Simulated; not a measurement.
# Ga2Se2 bilayer, AB: dipole of the cell against applied field, fitted and tested on a withheld row

System: Ga2Se2 bilayer, AB, 4 Se and 4 Ga in the cell. Cell as run: a = 3.771, b = 3.771, c = 30.758 Å, angles 90.0, 90.0, 120.0°, 8 atoms. From the study “Ga2Se2 bilayer (AB) in a perpendicular field”.

Method: plane-wave DFT, PBE-D3(BJ), built-in PAW; response to a field along the normal, atoms held. The program's warnings: xc potential rough in thin density. Semilocal functionals give gaps that are too small, and excitons are not included. Spin-orbit coupling is left out.

Results; the value marked ? is withheld:

```csv
applied field (V/Å),dipole of the cell (e·Å)
-0.1,-0.0908
0,0.0017
0.1,?
0.2,0.1867
0.3,0.2793
```

**Question.** Fit the rows given and predict the dipole of the cell at applied field = 0.1 V/Å.

**Law.** In a weak field the induced dipole is proportional to the field, so the points should lie on a straight line whose intercept is the permanent dipole. In symbols, p = c0 + c1 F, with dipole of the cell in e·Å.

**Fit.** Least squares on 4 rows: the means are 0.1 for F and 0.094225 for the value; the sums about the means are Sxx = 0.1 and Sxy = 0.09252. So c1 = Sxy/Sxx = 0.9252 and c0 = 0.094225 − c1 × 0.1 = 0.001705.

```csv
applied field (V/Å),computed,fit,computed − fit
-0.1,-0.0908,-0.09082,0.00002
0,0.0017,0.00170,-0.00001
0.2,0.1867,0.18675,-0.00005
0.3,0.2793,0.27926,0.00004
```

The slope, 0.925 e Å²/V, is the response of the cell; times 14.40 eV Å it is a polarisability volume α of 13.3 Å³. Over the cell's area of 12.31 Å², 4πα/A = 13.6 Å, which in a slab model is d (1 − 1/ε).

**Prediction.** At applied field = 0.1 V/Å the law predicts 0.09423 e·Å. The computed value is 0.0942 e·Å, within one unit of its last digit of the prediction. The row lies between fitted rows, so this is an interpolation. The miss is of the size of the rounding of the printed values.

Measured cost of this study's runs, whether or not they are used above (PBE-D3(BJ), GaSe, 8 atoms, k-mesh 12×12×1, cutoff 420 eV), all on 4 threads of Intel Xeon at 2.50GHz (Skylake/Cascade Lake), shared host:

| run | runs | wall time |
| --- | --- | --- |
| SCF, bands and DOS | 1 | 57 s |
| SCF and bands | 4 | 60 to 64 s each |

[Logs are printed without paths, hosts, clocks, repeated set-up lines and the standing remarks that a program may print on its own settings, such as how far it seeks lower states.]

[Hosts, paths, dates, database ids (printed as entryN), source tags and the programs' standing remarks are cut or masked in the printed files.]

[Maps of the electrostatic potential energy from the program leave out the sawtooth potential of an applied field or a dipole correction, so their vacuum need not be flat; planar profiles and work functions include it.]
